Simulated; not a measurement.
The compound is ReSe2 (1T sheet).

The cell holds 3 atoms: 1 Re and 2 Se. Cell: a = 3.207 Å, b = 3.207 Å, c = 29.947 Å, α = 90.0°, β = 90.0°, γ = 120.0°. Vacuum lies along c.

```xyz
3
Lattice="0.0000 2.2675 2.2675 2.2675 -2.2675 0.0000 17.2899 17.2899 -17.2899" Properties=species:S:1:pos:R:3
Re    5.5060    5.5060   -5.5060
Se    8.0338    5.7663   -5.7663
Se    5.2458    5.2458   -2.9783
```

The structure was relaxed with PBE. The structure was generated from a model, not taken from a measurement. The runs that relaxed it are not among those shown. The program's search for lower electronic states was switched off, so nothing shows that the state found is the lowest. Spin-orbit coupling is left out unless a run names it. PAW set soft_2, made with PBE.

A constrained-RPA run (non-magnetic PBE; Re d + anion p, bands v8 to c3, 6×6×1 mesh, medium accuracy) builds 11 functions on bands 11 eV wide, with 15.0 electrons in the window. The bare on-site interaction is 13.1 eV and the bare J 0.50 eV.

Estimate U, U′ and J.

On the Re d shell, U = 5.88 eV (45 % of the bare value), U′ = 5.11 eV, J = 0.37 eV.

The parent state is non-magnetic and the interaction static (zero frequency); U depends on the window and the orbitals, so it belongs to this model alone. Spin-orbit coupling, which is strong for atoms this heavy, is left out. A window that holds the anion p bands defines a model with explicit ligands; its U belongs to that model and is not the U of DFT+U.

Run time: 11 min on 4 threads of Arm Neoverse V1, shared host (SCF and constrained RPA, PBE, ReSe2, 3 atoms, k-mesh 12×12×1, cutoff 420 eV, screening k-mesh 6×6×1).

[Paths, hosts, dates, memory and timing lines, banners, echoed tables and standing remarks are left out of the program output.]

[Logs are printed without paths, hosts, clocks, repeated set-up lines and the standing remarks that a program may print on its own settings, such as how far it seeks lower states.]

[Runs of the session that timed out or met a known fault of the program may be left out.]

[Hosts, paths, dates, database ids (printed as entryN), source tags and the programs' standing remarks are cut or masked in the printed files.]
